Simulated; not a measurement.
# Gap series from Cu(111) / 4.75 Å vacuum / Cu(111), part 2 of 2

The current across several gaps between the same faces, first Cu(111) / 4.75 Å vacuum / Cu(111).

unnamed code; plane-wave DFT, PBEsol, PAW files; density and current solved under bias between two reservoirs (Landauer), atoms on ideal sites; PAW set soft_1.

So far, I/V at the lowest positive bias, per cell (G₀): step 2 (the sweep at 4.75 Å) 0.0388.

## Step 3: Gap of 6.5 Å, plane to plane (continued)

Cell area 5.659 Å². Current through one cell, I against bias:

```csv
bias (V),"current through one cell, I (nA)"
0.000,0
0.600,42.1
```

I/V at 0.6 V is 9.05e-4 G0 per cell, against 0.03879 at 4.75 Å.

## Step 4: The sweep at 3.25 Å, gap 3.25 A, plane to plane

The gap changes to 3.25 Å.

The cell differs from the one that the last finished run ended in (c 66.416 → 63.166 Å).

The input, input.yaml:

```yaml
crystal:
  lattice:
    - [2.5561627297, 0.0, 0.0]
    - [-1.2780813649, 2.2137018601, 0.0]
    - [0.0, 0.0, 63.1661588404]
  atoms:
    - { symbol: Cu, position: [0.0, 0.0, 0.1108188329] }
    - { symbol: Cu, position: [0.3333333333, 0.6666666667, 0.1438602298] }
    - { symbol: Cu, position: [0.6666666667, 0.3333333333, 0.1769016268] }
    - { symbol: Cu, position: [0.0, 0.0, 0.2099430238] }
    - { symbol: Cu, position: [0.3333333333, 0.6666666667, 0.2429844207] }
    - { symbol: Cu, position: [0.6666666667, 0.3333333333, 0.2760258177] }
    - { symbol: Cu, position: [0.0, 0.0, 0.3090672147] }
    - { symbol: Cu, position: [0.3333333333, 0.6666666667, 0.3421086116] }
    - { symbol: Cu, position: [0.6666666667, 0.3333333333, 0.3751500086] }
    - { symbol: Cu, position: [0.0, 0.0, 0.4081914056] }
    - { symbol: Cu, position: [0.3333333333, 0.6666666667, 0.4412328025] }
    - { symbol: Cu, position: [0.6666666667, 0.3333333333, 0.4742741995] }
    - { symbol: Cu, position: [0.3333333333, 0.6666666667, 0.5257258005] }
    - { symbol: Cu, position: [0.6666666667, 0.3333333333, 0.5587671975] }
    - { symbol: Cu, position: [0.0, 0.0, 0.5918085944] }
    - { symbol: Cu, position: [0.3333333333, 0.6666666667, 0.6248499914] }
    - { symbol: Cu, position: [0.6666666667, 0.3333333333, 0.6578913884] }
    - { symbol: Cu, position: [0.0, 0.0, 0.6909327853] }
    - { symbol: Cu, position: [0.3333333333, 0.6666666667, 0.7239741823] }
    - { symbol: Cu, position: [0.6666666667, 0.3333333333, 0.7570155793] }
    - { symbol: Cu, position: [0.0, 0.0, 0.7900569762] }
    - { symbol: Cu, position: [0.3333333333, 0.6666666667, 0.8230983732] }
    - { symbol: Cu, position: [0.6666666667, 0.3333333333, 0.8561397702] }
    - { symbol: Cu, position: [0.0, 0.0, 0.8891811671] }
kpoints:
  mp_grid: { grid: [9, 9, 1] }
hamiltonian:
  xc: pbesol
  pseudopotentials: { kind: paw, paw: { folder: soft_1 }, xc_functional: pbe }
scf:
  occupations: { method: fermi_dirac, width: 0.1 }
  max_iter: 80
output:
  current_voltage:
    leads: [[5, 6], [17, 18]]
    bias: [0.6]
    kmesh: [20, 20]
    de: 0.036
    electrode_ends: [11, 12]
  write_potential: true
  write_density: true
  volumetric_format: npy
```

Run with:

```console
$ dft run input.yaml --threads 4 --pin off --max-ram 15360MiB --backend cpu --events-out ev --progress --plain --runs-dir out
```

Numbers of over 12 decimals in the logs are rounded to 6 here.

The program printed:

```text
[...]
Crystal: 24 atoms, lattice volume = 357.431 Å³
Basis set: ecut = 420 eV, 7129 PW (Γ)
Bands: 274, of which v1, the nominal top of the filled ones, is band 228 counted from 1 (227 counted from 0)
Symmetry: 12 space group operations
[...]
k-points: 12 of 81
[...]
k-point 2: bands = [... 224 lower, 10.2832, 10.2836, 10.3006, 10.3118, 10.3275, 10.4441, 10.7025, 10.8422, ... 42 higher]
  k-point 11: bands = [... 224 lower, 15.1482, 15.1519, 15.1545, 15.1545, 15.2612, 15.2612, 15.2667, 15.2706, ... 42 higher]
--- Current–voltage curve ---
[...]
electrodes : end at 29.96 and 33.21 Å
  density    : 279 bands, filled at a thermal energy of 1.000e-1 eV; current at 300 K
[...]
At 0 V the conductance is 3.0889e-5 S, 5.4588e14 S/m².
[key lines of the parts left out:]
SCF converged after 15 iterations
Free energy (F): -158128.740159 eV
Fermi energy:    11.849442 eV
```

Wall time 5 min (4 threads of Arm Neoverse V2, shared host); peak memory 3.2 GiB.

Numbers from this step:

| Item | Value |
| --- | --- |
| free energy | -158128.7402 eV |
| energy at zero smearing | -158128.6390 eV |
| Fermi energy | 11.85 eV |
| conductance at 0 V | 5.46e14 S/m² |
| conductance at 0 V per cell | 0.3987 G₀ |
| current at 0.6 V | 1.83e-5 A |
| voltage drop at 0.6 V | 0.3627 V |
| I/V at the lowest positive bias, per cell | 0.3926 G₀ |

Cell area 5.659 Å². Table of current through one cell, I by bias:

```csv
bias (V),"current through one cell, I (μA)"
0.000,0
0.600,18.3
```

I/V at 0.6 V is 0.3926 G0 per cell, against 9.05e-4 at 6.5 Å.

By hand for the two widest gaps: β = ln(0.0388/9.1e-4) / (6.5 − 4.75) Å = 2.15 Å⁻¹, and ħ²β²/8m = 0.9525 eV Å² × β² = 4.39 eV.

## Step 5: Cost and result by level

Times are for 4 threads of Arm Neoverse V2, shared host. Results by setting:

```csv
no.,"gap (A, plane to plane)","I/V at the lowest positive bias, per cell (G₀)",current at 0.6 V (A),time,memory (GiB)
1,3.25,0.3926,1.83e-5,5 min,3.2
2,4.75,0.03879,1.80e-6,4.9 min,3.6
3,6.5,9.05e-4,4.21e-8,5.2 min,3.3
```

The runs together. Transmission per spin at 0 V, zone mean against energy, zero at the Fermi level:

```csv
energy (eV),3.25,4.75,6.5
-0.288,0.393,0.0432,9.2e-4
-0.252,0.396,0.0441,9.4e-4
-0.216,0.397,0.0444,9.4e-4
-0.180,0.393,0.0417,9.1e-4
-0.144,0.391,0.0431,9.5e-4
-0.108,0.394,0.0444,9.9e-4
-0.072,0.397,0.0457,0.00102
-0.036,0.400,0.0467,0.00104
0.000,0.400,0.0462,0.00101
0.036,0.395,0.0433,0.00100
0.072,0.399,0.0447,0.00106
0.108,0.404,0.0463,0.00112
0.144,0.408,0.0480,0.00119
0.180,0.412,0.0498,0.00126
0.216,0.417,0.0516,0.00134
0.252,0.421,0.0537,0.00143
0.288,0.425,0.0558,0.00152
```

## Step 6: Summary of results

```
I/V at 0.6 V, gap 3.25 Å                      : 0.3926 G0 per cell
I/V at 0.6 V, gap 4.75 Å                      : 0.03879 G0 per cell
I/V at 0.6 V, gap 6.5 Å                       : 9.05e-4 G0 per cell
decay constant β over all gaps                : 1.88 Å⁻¹
decay constant β between the two widest gaps  : 2.15 Å⁻¹
apparent barrier ħ²β²/8m from the widest gaps : 4.39 eV
```

What this shows: Between the two widest gaps the current (at 0.6 V) falls by a factor of 8.6 per ångström (β = 2.1 Å⁻¹), an apparent barrier of 4.4 eV. The gaps are counted from plane to plane of nuclei. Over all gaps β is 1.9 Å⁻¹, lower, since the current saturates towards contact (0.39 G0 per cell at 3.25 Å). An apparent barrier under the work function is expected while the two surface potentials overlap. At 0.6 V the share of the bias that falls between the cuts in the two leads rises from 60 % at 3.25 Å to 99.2 % at 6.5 Å. On every other k-point the current at 6.5 Å differs by up to 25 % (at 0.6 V), so the mesh isn't converged.

[Logs are printed without paths, hosts, clocks, repeated set-up lines and the standing remarks that a program may print on its own settings, such as how far it seeks lower states.]

[Hosts, paths, dates, database ids (printed as entryN), source tags and the programs' standing remarks are cut or masked in the printed files.]
